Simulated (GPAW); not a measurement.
# Work function of Ti2NCl2 MXene monolayer at several levels, part 2 of 2

Aim: the work function of both faces of Ti2NCl2 MXene monolayer, and its spread over functionals and bases.

GPAW 26.7.0; GPAW, PAW setups; layer in a repeated cell with vacuum, relaxation of atoms and in-plane cell (the session's first sound run).

So far, upper work function (eV): step 3 (plane waves, PBE) 4.29; step 4 (self-consistent run: xc = "vdW-DF2", GPAW, PAW setups, GPAW) 4.80; step 5 (self-consistent run: xc = "revPBE") 4.18; step 6 (self-consistent run: xc = "RPBE") 4.18; step 7 (OptPBE vdW: xc = "optPBE-vdW", GPAW, PAW setups, GPAW) 4.56.

## (8) Self-consistent run: xc = "LDA"

Level of this step: GPAW, PAW setups; slab in vacuum (GPAW).

The same geometry under LDA, to see how far the functional moves the levels against the vacuum.

The input, run.py:

```python
import json
import numpy as np
from ase import Atoms
from gpaw import GPAW, PW

slab = Atoms(
    ['Cl', 'Ti', 'N', 'Ti', 'Cl'],
    positions=[
        [-0.00000, 1.85358, 7.00000],
        [1.60525, 0.92679, 8.69185],
        [0.00000, 0.00000, 9.71821],
        [-0.00000, 1.85358, 10.74458],
        [1.60525, 0.92679, 12.43644]],
    cell=[[3.2105, -0.0, 0.0], [-1.60525, 2.78038, 0.0], [0.0, 0.0, 19.4364]],
    pbc=[True, True, False])

slab.calc = GPAW(mode=PW(500), xc='LDA', kpts={'size': (12, 12, 1), 'gamma': True},
                 occupations={'name': 'fermi-dirac', 'width': 0.05}, nbands='160%',
                 convergence={'density': 1e-05}, maxiter=200,
                 poissonsolver={'dipolelayer': 'xy'},
                 symmetry={'tolerance': 1e-3}, txt='slab.txt')
result = {}
energy = slab.get_potential_energy()
fermi = slab.calc.get_fermi_level()
v = slab.calc.get_electrostatic_potential().mean((0, 1)) - fermi
n = slab.calc.get_pseudo_density().mean((0, 1))
L = slab.cell[2, 2]
z = np.arange(len(v)) * L / len(v)
low, high = slab.positions[:, 2].min(), slab.positions[:, 2].max()
below, above = np.interp([low - 4.8, high + 4.8], z, v)
slopes = [np.interp(x, z, np.gradient(v, z)) for x in (low - 4.8, high + 4.8)]
eps = np.array([[slab.calc.get_eigenvalues(k, s) for k in range(len(slab.calc.get_ibz_k_points()))]
                for s in range(slab.calc.get_number_of_spins())]) - fermi
top, bottom = eps[eps < 0].max(), eps[eps > 0].min()
dipole = slab.get_dipole_moment()[2]
print(f'energy {energy:.4f} eV, Fermi level {fermi:.4f} eV, dipole {dipole:.5f} e A')
print(f'potential 4.8 A off the faces, from the Fermi level: lower {below:.4f} eV, upper {above:.4f} eV')
print(f'slope of the potential there: lower {slopes[0]:.5f}, upper {slopes[1]:.5f} eV/A')
print(f'nearest levels on the mesh: {top:.4f} and {bottom:.4f} eV')
print('magnetic moment', round(slab.get_magnetic_moment(), 3))
result.update(energy=energy, fermi=fermi, dipole=dipole, below=below, above=above, slopes=slopes, edges=[top, bottom],
              z=z.tolist(), v=v.tolist(), n=n.tolist(), positions=slab.positions.tolist(),
              forces=slab.get_forces(apply_constraint=False).tolist(), moments=slab.get_magnetic_moments().tolist())
json.dump(result, open('result.json', 'w'))
```

The run is started by

```sh
> OMP_NUM_THREADS=1 OPENBLAS_NUM_THREADS=1 python run.py
```

What it wrote:

```text
energy -36.9917 eV, Fermi level 0.9218 eV, dipole 0.00055 e A
potential 4.8 A off the faces, from the Fermi level: lower 4.5794 eV, upper 4.5685 eV
slope of the potential there: lower -0.00030, upper 0.00030 eV/A
nearest levels on the mesh: -0.0227 and 0.0082 eV
magnetic moment 0.0
```

Wall time 54 s (1 thread of Intel Xeon Platinum 8488C (Sapphire Rapids), shared host); peak memory 0.25 GiB.

Numbers from this step:

| Item | Value |
| --- | --- |
| dipole along the normal | 5.48e-4 e·Å |
| levels nearest the Fermi level on the mesh | -0.02274, 0.008229 eV from the Fermi level |
| upper work function | 4.568 eV |
| lower work function | 4.579 eV |

The upper face's work function is 4.568 eV, against 4.289 eV in the first plane-wave PBE run at this geometry.

## (9) Real-space grid: mode = "fd"

A real-space grid is a second complete basis, so it checks the plane-wave result.

run.py, as its differences from that of step 8:

```diff
@@ -3,3 +3,3 @@
 from ase import Atoms
-from gpaw import GPAW, PW
+from gpaw import GPAW
 
@@ -16,3 +16,3 @@
 
-slab.calc = GPAW(mode=PW(500), xc='LDA', kpts={'size': (12, 12, 1), 'gamma': True},
+slab.calc = GPAW(mode='fd', h=0.18, xc='PBE', kpts={'size': (12, 12, 1), 'gamma': True},
                  occupations={'name': 'fermi-dirac', 'width': 0.05}, nbands='160%',
```

What it wrote:

```text
energy -33.6826 eV, Fermi level -4.2951 eV, dipole 0.00052 e A
potential 4.8 A off the faces, from the Fermi level: lower 4.3006 eV, upper 4.2896 eV
slope of the potential there: lower -0.00002, upper 0.00002 eV/A
nearest levels on the mesh: -0.0178 and 0.0073 eV
magnetic moment 0.0
```

The job ended after 2.6 min (1 thread; peak memory 0.61 GiB).

This step gave:

| Property | Result |
| --- | --- |
| dipole along the normal | 5.21e-4 e·Å |
| levels nearest the Fermi level on the mesh | -0.01779, 0.007290 eV from the Fermi level |
| upper work function | 4.290 eV |
| lower work function | 4.301 eV |

The upper face's work function is 4.290 eV, against 4.289 eV in the first plane-wave PBE run at this geometry.

## (10) Atomic orbitals: mode = "lcao"

Atom-centred orbitals end a few angstrom from the surface, which tests how much the density's tail matters.

run.py, as its differences from that of step 9:

```diff
@@ -16,4 +16,4 @@
 
-slab.calc = GPAW(mode='fd', h=0.18, xc='PBE', kpts={'size': (12, 12, 1), 'gamma': True},
-                 occupations={'name': 'fermi-dirac', 'width': 0.05}, nbands='160%',
+slab.calc = GPAW(mode='lcao', basis='dzp', h=0.18, xc='PBE', kpts={'size': (12, 12, 1), 'gamma': True},
+                 occupations={'name': 'fermi-dirac', 'width': 0.05}, nbands='120%',
                  convergence={'density': 1e-05}, maxiter=200,
```

What it wrote:

```text
energy -32.5306 eV, Fermi level -4.3495 eV, dipole 0.00052 e A
potential 4.8 A off the faces, from the Fermi level: lower 4.3550 eV, upper 4.3441 eV
slope of the potential there: lower -0.00000, upper -0.00000 eV/A
nearest levels on the mesh: -0.0174 and 0.0099 eV
magnetic moment 0.0
```

Elapsed: 4.2 min, on 1 thread; peak memory 0.3 GiB.

Numbers from this step:

```yaml
levels_nearest_the_fermi_level_on_the_mesh: -0.01736, 0.009938 eV from the Fermi level
upper_work_function: 4.344 eV
lower_work_function: 4.355 eV
```

The electrostatic potential energy of an electron (without an applied field's), less the Fermi level, planar mean oscillates, so the rows of the table below give means over windows of 1.53 Å about each position, cut where the curve ends. Its maxima inside the range that stand out by 2 % of the span (Å: eV): 7.7: -4.18, 9.3: -9.88, 10.2: -9.88, 11.7: -4.18. Its minima: 7.0: -19.3, 8.7: -17.1, 9.7: -14.6, 10.7: -17.1, 12.4: -19.3.

The electrostatic potential energy of an electron (without an applied field's), less the Fermi level, planar mean by z; means over each step:

```csv
z (Å),"electrostatic potential energy of an electron (without an applied field's), less the Fermi level, planar mean (eV)"
0.77,4.35
2.29,4.36
3.82,4.35
5.35,3.91
6.88,-9.38
8.41,-11.0
9.95,-12.3
11.47,-9.55
13.00,-5.71
14.53,4.26
16.06,4.34
17.59,4.34
19.12,4.34
```

The upper face's work function is 4.344 eV, against 4.289 eV in the first plane-wave PBE run at this geometry.

## (11) The ladder

Times are for 1 thread of Intel Xeon Platinum 8488C (Sapphire Rapids), shared host. The runs compared:

```csv
no.,run,upper work function (eV),lower work function (eV),time,memory (GiB)
1,pw,4.289,4.300,62 s,0.25
2,vdW DF2,4.801,4.811,72 s,0.43
3,revPBE,4.180,4.191,60 s,0.25
4,RPBE,4.181,4.192,61 s,0.25
5,optPBE vdW,4.561,4.572,77 s,0.43
6,LDA,4.568,4.579,54 s,0.25
7,fd,4.290,4.301,2.6 min,0.61
8,lcao,4.344,4.355,4.2 min,0.3
```

## (12) Side by side

Results and costs are gathered.

This step: comparison of work functions, dipole and cost (GPAW 26.7.0).

Ladder, by row:

```
      step  code  work function, upper (eV)  work function, lower (eV)  dipole (e Å)  wall time (s)  peak memory (GiB)  threads
        pw  GPAW                      4.289                        4.3       5.46e-4          61.98               0.25        1
   vdW-DF2  GPAW                      4.801                      4.811       5.44e-4          72.06               0.43        1
    revPBE  GPAW                       4.18                      4.191       5.46e-4          59.53               0.25        1
      RPBE  GPAW                      4.181                      4.192       5.46e-4           60.8               0.25        1
optPBE-vdW  GPAW                      4.561                      4.572       5.45e-4          76.87               0.43        1
       LDA  GPAW                      4.568                      4.579       5.48e-4          53.94               0.25        1
        fd  GPAW                       4.29                      4.301       5.21e-4            157               0.61        1
      lcao  GPAW                      4.344                      4.355       5.21e-4          253.3                0.3        1
```

## (13) A changed run

One more run, with changed settings.

This step: GPAW, PAW setups; slab in vacuum (GPAW 26.7.0).

run.py, as its differences from that of step 10:

```diff
@@ -3,3 +3,3 @@
 from ase import Atoms
-from gpaw import GPAW
+from gpaw import GPAW, PW
 
@@ -16,5 +16,5 @@
 
-slab.calc = GPAW(mode='lcao', basis='dzp', h=0.18, xc='PBE', kpts={'size': (12, 12, 1), 'gamma': True},
-                 occupations={'name': 'fermi-dirac', 'width': 0.05}, nbands='120%',
-                 convergence={'density': 1e-05}, maxiter=200,
+slab.calc = GPAW(mode=PW(500), xc='pbe96', kpts={'size': (12, 12, 1), 'gamma': True},
+                 occupations={'name': 'fermi-dirac', 'width': 0.05}, nbands='160%',
+                 convergence={'density': 1e-05}, maxiter=75,
                  poissonsolver={'dipolelayer': 'xy'},
```

What it wrote:

```text
NameError: Unknown functional: pbe96.
```

It took 0.63 s on 1 thread; peak memory 0.1 GiB.

The program refused the input before any cycle.

The program's message: “NameError: Unknown functional: pbe96.”

The change that led to it: xc = "pbe96".

## (14) Summary of results

```
work function, upper and lower face : 4.289 and 4.300 eV
dipole along the normal             : 5.5e-4 e Å
```

With plane waves and PBE the work function is 4.29 eV on the upper face and 4.30 eV on the lower. Over the sound runs of the table the upper face's work function spans 4.180 (revPBE) to 4.801 eV (vdW-DF2). The starting lattice was a guess from atomic radii; the relaxation moved it by 6 %. The small printed dipole stands for a step of -11 meV from the lower to the upper face, and the probes find -11 meV; values this small are near the numerical noise of both. The cell holds an odd number of electrons, so without spin polarisation it must come out metallic and without a moment, whatever its true state. The layer's cell and atoms come from the relaxation; spin-orbit coupling and temperature are left out.

[Logs are printed without paths, hosts, clocks, repeated set-up lines and the standing remarks that a program may print on its own settings, such as how far it seeks lower states.]

[Hosts, paths, dates, database ids (printed as entryN), source tags and the programs' standing remarks are cut or masked in the printed files.]
